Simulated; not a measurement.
# Changing one interface of ZrN/WS2/TaN, part 5 of 9

Aim: how does a layer inserted at one face change the conductance of ZrN/WS2/TaN? The lower electrode is ZrN rock salt(111), the upper one TaN rock salt(111); the barrier is WS2 3R layers (two layers in the relaxed core). In the first transport cell, after relaxation, the nearest pair of electrode and barrier is N–S at 3.37 Å, at a slant, too long for a bond, at the lower face and Ta–S at 2.66 Å, at a slant, at the upper one. A gap without bonds adds to the barrier. Added layers are forced onto the same net, whatever their own spacing. All share a net of side 3.253 Å, which strains the lower electrode by +0.0 %, the upper one by +4.1 % and the barrier by +2.6 %, against typed lattice constants near PBE's. The first steps treat the bulk electrodes alone.

PBE+D3(BJ) DFT, plane waves, PAW files (the session's first sound run).

So far, transmission at the Fermi level (a spin, zone mean): step 5 (transmission over a wide range of energy, inserted clean …) 0.0147. Also channels of the lower lead: step 5 1.38.

**6. Conductance, inserted clean, atomic planes in the barrier 6**

Level of this step: PBE DFT, plane waves, PAW files; ballistic transmission by layer matching between semi-infinite leads.

The conductance needs T(E) within ten thermal energies of the Fermi level, on steps under 1.5 kT, and a finer mesh (30×30), since the current can rest on few wavevectors.

input.yaml reads:

```yaml
crystal:
  lattice:
    - [3.253, 0.0, 0.0]
    - [-1.6265, 2.8171806385, 0.0]
    - [0.0, 0.0, 62.2326269897]
  atoms:
    - { symbol: "N", position: [0.66666667, 0.33333333, 0.112481191] }
    - { symbol: Zr, position: [0.0, 0.0, 0.1334677048] }
    - { symbol: "N", position: [0.33333333, 0.66666667, 0.1544542187] }
    - { symbol: Zr, position: [0.66666667, 0.33333333, 0.1754407326] }
    - { symbol: "N", position: [0.0, 0.0, 0.1964272465] }
    - { symbol: Zr, position: [0.33333333, 0.66666667, 0.2174137603] }
    - { symbol: "N", position: [0.66666667, 0.33333333, 0.2384002742] }
    - { symbol: Zr, position: [0.0, 0.0, 0.2593867881] }
    - { symbol: "N", position: [0.33333333, 0.66666667, 0.280373302] }
    - { symbol: Zr, position: [0.66666667, 0.33333333, 0.3013598159] }
    - { symbol: "N", position: [0.0, 0.0, 0.3223463297] }
    - { symbol: Zr, position: [0.33333333, 0.66666667, 0.3433328436] }
    - { symbol: "N", position: [0.66666667, 0.33333333, 0.3643193575] }
    - { symbol: Zr, position: [0.0, 0.0, 0.3853058714] }
    - { symbol: "N", position: [0.33333333, 0.66666667, 0.3979540862] }
    - { symbol: S, position: [0.66666667, 0.33333333, 0.4429660862] }
    - { symbol: W, position: [0.33333333, 0.66666667, 0.4677439431] }
    - { symbol: S, position: [0.66666667, 0.33333333, 0.492445624] }
    - { symbol: S, position: [0.33333333, 0.66666667, 0.5376676001] }
    - { symbol: W, position: [0.0, 0.0, 0.5616449449] }
    - { symbol: S, position: [0.33333333, 0.66666667, 0.5899735632] }
    - { symbol: Ta, position: [0.66666667, 0.33333333, 0.6202617169] }
    - { symbol: "N", position: [0.0, 0.0, 0.6385798887] }
    - { symbol: Ta, position: [0.33333333, 0.66666667, 0.6577290364] }
    - { symbol: "N", position: [0.66666667, 0.33333333, 0.6768781841] }
    - { symbol: Ta, position: [0.0, 0.0, 0.6960273318] }
    - { symbol: "N", position: [0.33333333, 0.66666667, 0.7151764795] }
    - { symbol: Ta, position: [0.66666667, 0.33333333, 0.7343256273] }
    - { symbol: "N", position: [0.0, 0.0, 0.753474775] }
    - { symbol: Ta, position: [0.33333333, 0.66666667, 0.7726239227] }
    - { symbol: "N", position: [0.66666667, 0.33333333, 0.7917730704] }
    - { symbol: Ta, position: [0.0, 0.0, 0.8109222182] }
    - { symbol: "N", position: [0.33333333, 0.66666667, 0.8300713659] }
    - { symbol: Ta, position: [0.66666667, 0.33333333, 0.8492205136] }
    - { symbol: "N", position: [0.0, 0.0, 0.8683696613] }
    - { symbol: Ta, position: [0.33333333, 0.66666667, 0.887518809] }
kpoints:
  mp_grid: { grid: [12, 12, 1] }
scf:
  occupations: { method: fermi_dirac, width: 0.1 }
  max_iter: 150
hamiltonian:
  xc: pbe
output:
  transmission:
    kmesh: [30, 30]
    e_range: [-0.26, 0.27]
    de: 0.0375
    leads: [[6, 8], [28, 30]]
```

Started as:

```
> dft run input.yaml --threads 4 --pin off --max-ram 10240MiB --backend cpu --events-out ev --progress --plain --runs-dir out
```

Numbers of over 12 decimals in the logs are rounded to 6 here.

What it wrote:

```text
[...]
Crystal: 36 atoms, lattice volume = 570.318 Å³
Basis set: ecut = 420 eV, 11367 PW (Γ)
Bands: 194, of which v1, the nominal top of the filled ones, is band 158 counted from 1 (157 counted from 0)
Symmetry: 6 space group operations
[...]
k-points: 19 of 144 (time reversal used)
[...]
SCF iter   1: F=—  HF=-138918.883256 eV  |F-HF|=—  |Δ(HF+E_count)|=         —  Δρ=2.14e-2  dr2=3.14e2  ethr=1.77e-3  ⟨swp⟩=8.0  Hψ=17689  notcnv=0
[...]
SCF iter  14: F=-138917.168632 eV  HF=-138917.168632 eV  |F-HF|=6.91e-8  |Δ(HF+E_count)|=   1.93e-8  Δρ=1.49e-6  dr2=7.65e-8  ethr=3.17e-11  ⟨swp⟩=15.6  Hψ=11231  notcnv=0
SCF 1 converged in 14 iterations: F = -138917.168632 eV  dr2 = 7.65e-8
[...]
transmission: 503 of 5005 steps passed
transmission: 1002 of 5005 steps passed
[...]
transmission: 5005 of 5005 steps passed
SCF converged after 14 iterations
Free energy (F): -138917.168632 eV
[...]
Internal energy: -138916.658365 eV  (E = F + TS)
E sigma→0 (E₀):  -138916.913498 eV
Entropy (-TS):   -0.510267 eV (-14.174 meV/atom)
Fermi energy:    12.345979 eV
[...]
--- Band table (eV; the first three rows and the last of 19) ---
  k-point 0: bands = [... 154 lower, 11.7032, 11.8112, 11.9365, 11.9365, 12.0091, 12.1209, 12.1209, 12.1766, ... 32 higher]
  k-point 1: bands = [... 154 lower, 11.7816, 11.8181, 11.8431, 11.9255, 12.0535, 12.1365, 12.2063, 12.2785, ... 32 higher]
  k-point 2: bands = [... 154 lower, 11.7727, 11.8009, 11.9207, 12.0301, 12.0906, 12.1742, 12.2252, 12.3486, ... 32 higher]
  k-point 18: bands = [... 154 lower, 12.0413, 12.2790, 12.4372, 12.6812, 13.0187, 13.0233, 13.0305, 13.0330, ... 32 higher]
--- Transmission ---
  basis      : 85 plane waves across, 55 finite elements along
  points     : 91, standing for a mesh of 30 x 30
  filling    : by the input's occupations and mesh, since the crystals that have channels conduct as metals do. If one of these is a semiconductor, that mesh has misplaced its level
[...]
filled         : 27.6 meV under the level at which it is neutral
    channels       : 1.373333e0 a spin
    conductance    : 1.1517e15 S/m² at 300 K; may be off by some 0.0 % by where its bands' edges are placed, 2.5 % from the k-mesh, 1.1 % from the distance to neutral
    slowest decay  : 0.2949 /Å at (0.3333, 0.3333)
[...]
filled         : 3.2 meV over the level at which it is neutral
    channels       : 1.840000e0 a spin
[...]
junction   : crystal 0 to crystal 1, 16.00 to 45.61 Å
    transmission   : 3.929900e-3 a spin
    conductance    : 4.9471e12 S/m² at 300 K (3.9415e12 on every other point, 5.3431e12 on every other energy)
    error estimate : 8.0 % from the energy spacing and 0.0 % from band edges of the leads and from resonances (wavevectors taken as independent; lower de), 50.5 % from the k-mesh, 132.1 % from the steps of its leads' Hamiltonians or their offsets (lay more layers), 14.4 % from the distance to neutral
    resistance     : 2.0139e-1 Ω µm² beyond half of each lead's own
```

The job ended after 4.2 min (4 threads of Arm Neoverse V2, shared host; peak memory 3.3 GiB).

Numbers from this step:

| Quantity | Value |
| --- | --- |
| transmission at the Fermi level (a spin, zone mean) | 0.003930 |
| channels of the lower lead | 1.373 |
| channels of the upper lead | 1.84 |
| ballistic conductance of the lower lead | 1.15e15 S/m² |
| ballistic conductance of the upper lead | 1.57e15 S/m² |
| junction conductance | 4.95e12 S/m² |
| error estimates by source, in the log's order | 8, 0, 50.5, 132.1, 14.4 % |
| resistance-area product beyond the leads | 0.2014 Ω um² |

One spin. Table of transmission, zone mean by energy, zero at the Fermi level:

```
energy (eV)  transmission, zone mean
     -0.260                   0.0165
     -0.223                   0.0103
     -0.185                  0.00888
     -0.147                   0.0102
     -0.110                  0.00877
     -0.072                   0.0105
     -0.035                  0.00841
      0.003                  0.00393
      0.040                  0.00351
      0.077                  0.00411
      0.115                  0.00247
      0.152                  0.00636
      0.190                  0.00288
      0.228                  0.00141
      0.265                  0.00100
```

One spin. Open channels, zone mean against energy, zero at the Fermi level:

```
energy (eV)  lower lead  upper lead
     -0.260        1.23         1.9
     -0.223        1.27        1.85
     -0.185        1.28        1.85
     -0.147        1.27        1.82
     -0.110        1.28        1.82
     -0.072        1.31        1.82
     -0.035        1.35         1.8
      0.003        1.37        1.84
      0.040        1.37        1.91
      0.077        1.41        1.94
      0.115        1.43        1.95
      0.152        1.43        1.95
      0.190        1.45        1.93
      0.228        1.47        1.92
      0.265         1.5           2
```

Transmission over k1 and k2. At 0.0025 eV from the Fermi level; zeros and values more than six decades under the largest are shown at that floor.

log10 of the mean of each cell. Values, 12 rows by 16 columns:
```
-5.6 -4.7 -4.3 -3.4 -2.9 -2.8 -3.6 -4.6 -4.8 -5.5 -5.3 -4.4 -4.2 -4.2 -4.8 -5.5
-4.4 -4.2 -3.9 -3.0 -2.1 -2.4 -2.2 -3.1 -4.0 -4.2 -4.4 -4.4 -4.1 -4.6 -4.2 -4.4
-3.8 -3.0 -2.3 -2.8 -2.7 -2.2 -2.2 -2.5 -3.0 -2.8 -2.4 -3.4 -4.1 -4.3 -4.2 -4.2
-3.8 -2.5 -2.3 -2.4 -2.3 -2.3 -2.5 -2.4 -2.5 -2.3 -2.2 -2.5 -3.1 -4.0 -4.7 -4.4
-4.5 -3.4 -2.1 -2.3 -2.2 -2.7 -1.7 -1.3 -1.7 -2.4 -2.2 -2.2 -2.3 -3.6 -4.8 -5.4
-5.8 -4.4 -3.4 -2.8 -2.5 -2.5 -1.4 -1.6 -1.5 -1.4 -2.4 -2.5 -2.9 -3.5 -4.7 -5.0
-5.8 -5.2 -4.2 -3.0 -2.6 -2.3 -2.3 -1.3 -1.5 -1.2 -1.9 -2.4 -2.4 -2.8 -3.3 -4.6
-4.8 -5.4 -4.5 -3.2 -2.1 -2.4 -2.2 -2.4 -1.8 -1.8 -2.6 -2.3 -2.1 -2.4 -2.2 -3.5
-4.2 -4.3 -4.1 -4.3 -2.9 -2.4 -2.2 -2.6 -2.6 -2.3 -2.2 -2.4 -2.6 -2.4 -2.1 -3.4
-4.3 -4.3 -4.4 -4.6 -4.2 -3.6 -3.2 -3.1 -3.1 -2.5 -2.4 -2.5 -2.8 -3.1 -3.2 -3.5
-5.0 -4.7 -4.1 -4.3 -4.2 -4.8 -4.8 -4.8 -4.3 -3.1 -2.1 -2.2 -2.3 -3.5 -4.7 -4.6
-6.2 -5.4 -4.5 -4.3 -4.1 -4.7 -5.1 -6.3 -5.1 -4.7 -3.7 -3.6 -3.6 -3.9 -4.7 -5.2
```
Columns: k1 (b1) from -0.5 to 0.467; rows upwards: k2 (b2) from -0.5 to 0.467.

G = 4.9e12 S/m² (1/G = 0.202 Ω µm²). The largest error estimate is 132 %, from the leads' potential steps. In the worse lead the potential repeats within 41 meV, which the program flags as too much for a lead, so G carries that doubt. By hand, Landauer's formula with T at one energy: G = (e²/h) ΣT / A = 3.874e-5 S × 0.00786 / 9.164 Å² = 3.3e12 S/m², with T summed over both spins. The printed value averages T over the Fermi window and is 1.5 times this.

(Part 5 of 9 ends here.)

[Logs are printed without paths, hosts, clocks, repeated set-up lines and the standing remarks that a program may print on its own settings, such as how far it seeks lower states.]

[Hosts, paths, dates, database ids (printed as entryN), source tags and the programs' standing remarks are cut or masked in the printed files.]
